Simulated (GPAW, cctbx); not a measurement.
## How far are the atoms of KI from free atoms?

Aim: compute the bonding part of the density of KI, find which reflections carry it, and see how it biases an ordinary refinement.

The structure was built from the rock-salt structure type, with a starting volume within about 10 % of a database entry's, and then relaxed; it need not be the stable form. All numbers below are calculated.

### 1. Relax the structure

The density hangs on the geometry, so cell and atoms are relaxed first, with the symmetry held. The cutoff is set higher than for the density because stress converges slowly with plane waves.

Settings: GPAW 26.7.0, PBE, 570 eV, 4×4×4 k-points, Fermi–Dirac width 0.05 eV, BFGS to 0.03 eV/Å.

```text
cell
1.0
     0.000000000    3.506539722    3.506539722
     3.506539722    0.000000000    3.506539722
     3.506539722    3.506539722    0.000000000
K I
1 1
Direct
0.000000000 0.000000000 0.000000000
0.500000000 0.500000000 0.500000000
```

```console
$ OMP_NUM_THREADS=1 gpaw python run.py > gpaw.log
```

```text
BFGS:    0       -5.716412        0.238683
BFGS:    1       -5.718804        0.219622
BFGS:    2       -5.733019        0.019378
cell  5.0660 5.0660 5.0660  60.00 60.00 60.00
volume 91.935 A^3, largest force 0.000 eV/A, largest stress 0.07 GPa
```

After 2 steps the volume has changed by +6.6 % and the energy by -0.017 eV; the largest stress left is 0.07 GPa. It took 31 s on 1 core of Intel(R) Xeon(R) Processor @ 2.80GHz (Skylake/Cascade Lake) (shared host), peak memory 0.19 GiB.

Relaxed structure: Fm-3m (no. 225), a = 7.1644 Å, b = 7.1644 Å, c = 7.1644 Å, α = 90.00°, β = 90.00°, γ = 90.00°.

```
atom  mult.    x  y  z
  I1      4  1/2  0  0
  K1      4    0  0  0
```

### 2. The all-electron density

X-rays see the whole electron density, so the PAW density is rebuilt with its core regions. Subtracting spherical free atoms from the same code cancels the cores and leaves the deformation density Δρ, the part due to bonding.

Settings: PBE, 450 eV, 5×5×5 k-points, Fermi–Dirac width 0.05 eV; primitive cell of 2 atoms.

```console
$ OMP_NUM_THREADS=1 gpaw python run.py > gpaw.log
```

```text
|iter:   1|       0s |   -5.800323 | -0.41 |       |
|iter:   2|       1s |   -5.789401 | -2.17 | -1.35 |
|iter:   3|       2s |   -5.716207 | -1.69 | -1.37 |
...
|iter:   7|       5s |   -5.718170c| -6.09 | -3.50 |
|iter:   8|       6s |   -5.718170c| -6.96 | -3.92 |
|iter:   9|       7s |   -5.718170c| -7.66c| -4.94c|
```

```text
grid (50, 50, 50)  electrons 72.000  moved by bonding 0.371 e
deformation density beyond 0.5 A of the nuclei: max 0.045, min -0.014 e/A^3
atom        x       y       z   Voronoi charge  moment
I 1    0.5000  0.5000  0.5000     -0.247       0.00
K 2    0.0000  0.0000  0.0000      0.247       0.00
mean inner potential of superposed free atoms 10.143 V
total magnetic moment 0.000 muB
```

Deformation density in a plane through the shortest contact of the I atom at the origin, in 0.01 e/Å³ (clipped at ±99); x from -1.6 to 5.2 Å, y from 2.4 down to -2.4 Å:

```text
 -1  -1  -1   0   0  -1  -1  -1   0   1   2   2   2   2   1   0
 -1  -1   0   0   0   0  -1  -1   0   0   1   1   1   1   0   0
  0   0   1   1   1   1   0   0  -1  -1   0   0   0   0  -1  -1
  0   1   2   2   2   2   1   0  -1  -1  -1   0   0  -1  -1  -1
  1   2   2   1   1   2   2   1   0  -1  -1   0   0  -1  -1   0
  1   2   0  -1   0   0   2   1   0  -1   1   0   0   1  -1   0
  2   2  -1   .   .  -1   2   2   0   0   4   .   .   3   0   0
  1   2   0   0   0   0   2   1   0  -1   1   0   1   0  -1   0
  1   2   2   1   1   2   2   1   0  -1  -1   0   0  -1  -1   0
  0   1   2   2   2   2   1   0  -1  -1  -1   0   0  -1  -1  -1
  0   0   1   1   1   1   0   0  -1  -1   0   0   0   0  -1  -1
 -1  -1   0   0   0   0  -1  -1   0   0   1   1   1   1   0   0
 -1  -1  -1   0   0  -1  -1  -1   0   1   2   2   2   2   1   0
```

Atoms in or within 0.15 Å of the plane: I (0.0, 0.0), K (3.6, 0.0) Å. Dots mark points within about 0.45 Å of a nucleus; large values next to them are atomic features.

I gains most (-0.25 e) and K loses most (+0.25 e), as electronegativity suggests. Such charges fall far short of formal ones, since overlapping free atoms already put density on their neighbours. Along the shortest contact from the I atom at the map's origin, I–K at 3.58 Å, Δρ is +0.01 e/Å³ at the midpoint and highest, +0.04, 2.97 Å from I (points within 0.5 Å of a nucleus left out): little piles up between the atoms, as in an ionic contact (the run has a band gap). Point values carry grid noise of about 0.01 e/Å³. The run needed 9 iterations, 14 s.

### 3. Structure factors

The Fourier components of Δρ, added to those of the free atoms, give the static X-ray structure factors; the Mott–Bethe relation turns them into the Fourier components V of the potential that fast electrons feel.

```text
static structure factors of the conventional cell: F in electrons, V (Mott-Bethe) in volts
   h  k  l      d  |F| table  |F| free   |F| DFT   change   |V| free  |V| DFT  change %
   1  1  1  4.1364   126.481   126.501   127.164    0.663     2.026    1.884     -7.0
   0  2  0  3.5822   247.957   248.076   248.674    0.599     6.386    6.290     -1.5
   0  2  2  2.5330   225.246   225.381   225.275   -0.106     5.008    5.016      0.2
   1  3  1  2.1601   110.420   110.497   110.151   -0.346     1.483    1.503      1.4
   2  2  2  2.0682   209.185   209.325   209.069   -0.257     4.194    4.208      0.3
   0  4  0  1.7911   196.934   197.035   197.008   -0.027     3.637    3.638      0.0
   1  3  3  1.6436   102.339   102.293   102.175   -0.118     1.135    1.139      0.3
   0  4  2  1.6020   187.100   187.153   187.080   -0.073     3.226    3.228      0.1
   2  4  2  1.4624   178.909   178.926   178.850   -0.076     2.908    2.910      0.1
   3  3  3  1.3788    96.168    96.027    96.050    0.023     0.947    0.947     -0.1
   1  5  1  1.3788    96.168    96.027    96.080    0.052     0.947    0.946     -0.1
   0  4  4  1.2665   165.775   165.774   165.735   -0.039     2.444    2.444      0.0
   1  5  3  1.2110    90.670    90.541    90.635    0.094     0.831    0.829     -0.2
   2  4  4  1.1941   160.352   160.361   160.317   -0.044     2.268    2.269      0.0
```

The largest X-ray change is +0.66 e on 111, 0.5 % of |F|. For electrons V goes as (Z − F)/g², so a change of F counts against Z − F, which is small at low angle and wherever the atoms' terms cancel: |V| of 111 moves by -7.0 % (2.03 to 1.88 V) against +0.5 % in |F|. The last three rows change by 0.09 e or less, against 0.66 e at the top: the effect is concentrated at low angle. The tabulated Hartree–Fock atoms differ from the free DFT atoms by up to 0.14 e, so the choice of reference atom matters too.

### 4. Which functional?

The same geometry is run with other functionals, to see whether the bonding signal is larger than the spread between approximations. Free atoms are LDA for LDA and PBE otherwise, meta-GGAs and hybrids keep PBE cores; hybrids take a coarser mesh, so PBE is repeated on it.

```csv
run,ΔF 111 (e),ΔF 020 (e),ΔF 131 (e),q(I) (e),moved (e),time
PBE,+0.663,+0.599,-0.346,-0.247,0.371,14 s
LDA,+0.599,+0.497,-0.311,-0.225,0.336,10 s
revPBE,+0.714,+0.679,-0.390,-0.269,0.414,10 s
HSE06 3×3×3,+0.686,+0.598,-0.410,-0.264,0.404,9 min
PBE 3×3×3,+0.670,+0.608,-0.348,-0.249,0.374,12 s
```

At the base's settings ΔF(111) spans +0.599 to +0.714 e, a spread of 17 % of the PBE value; over the three listed reflections the spread is at most 30 %, so the sign holds and the size hangs on the functional. Like for like on the coarse mesh, ΔF(111) goes from +0.670 e (PBE) to +0.686 e (HSE06), at 46 times the time; the mesh alone moves PBE by +0.007 e. The hybrid runs use crystal symmetry and a single coarse mesh, with no separate check of either. Times are from shared hosts.

### 5. What a spherical-atom refinement makes of it

Routine crystallography fits spherical atoms. To see the bias, intensities are simulated from tabulated atoms plus the DFT change ΔF, so that bonding alone can misfit (3118 reflections of the full sphere, merged to the counts below, to 0.5 Å, 1.5 % proportional noise plus counting noise, assumed isotropic U as listed, Δρ smeared by the mean U) and refined with cctbx over different ranges.

```csv
range,data,R1,GooF,U I1 (true 0.0063),U K1 (true 0.0091),largest shift (Å),"Δρ max, min (e/Å³)"
all data,110,0.0016,0.92,0.0063,0.0091,0.0000,"0.08, -0.08"
"low resolution, d > 0.84",31,0.0016,0.86,0.0063,0.0091,0.0000,"0.04, -0.05"
"high order, d < 0.75",70,0.0017,0.92,0.0063,0.0091,0.0000,"0.08, -0.05"
"occupancies free, d > 0.7",48,0.0015,0.87,0.0063,0.0091,0.0000,"0.05, -0.06"
```

With all data GooF is 0.92, so at this noise the bonding hardly shows; the top residual peak, near noise level, lies 0.88 Å from K and 2.71 Å from I. No U is off by more than 3 s.u. at low resolution. Symmetry fixes every coordinate, so the shifts are zero by construction. With I1 held at 1 and the scale free, the other occupancies refine to K1 1.000(0.002), within three s.u. of full.

### 6. Answer

Bonding moves 0.37 e in the primitive cell of KI and changes the structure factors of the conventional cell in the table above by at most 0.66 e (111, 0.5 %). The shortest bond, I–K, has Δρ = +0.01 e/Å³ at its midpoint, which with the charge transfer marks a mainly ionic contact. At the base's settings ΔF(111) spans +0.599 to +0.714 e, a spread of 17 % of the PBE value; over the three listed reflections the spread is at most 30 %, so the sign holds and the size hangs on the functional. With all data GooF is 0.92, so at this noise the bonding hardly shows. Limits: static density, frozen cores, no spin–orbit coupling.

[Outputs are excerpts: Python notices, other lines and further rows are left out; steps that failed or that the build refused (PBEsol, TPSS) are not shown.]

[Logs are printed without paths, hosts, clocks, repeated set-up lines and the standing remarks that a program may print on its own settings, such as how far it seeks lower states.]
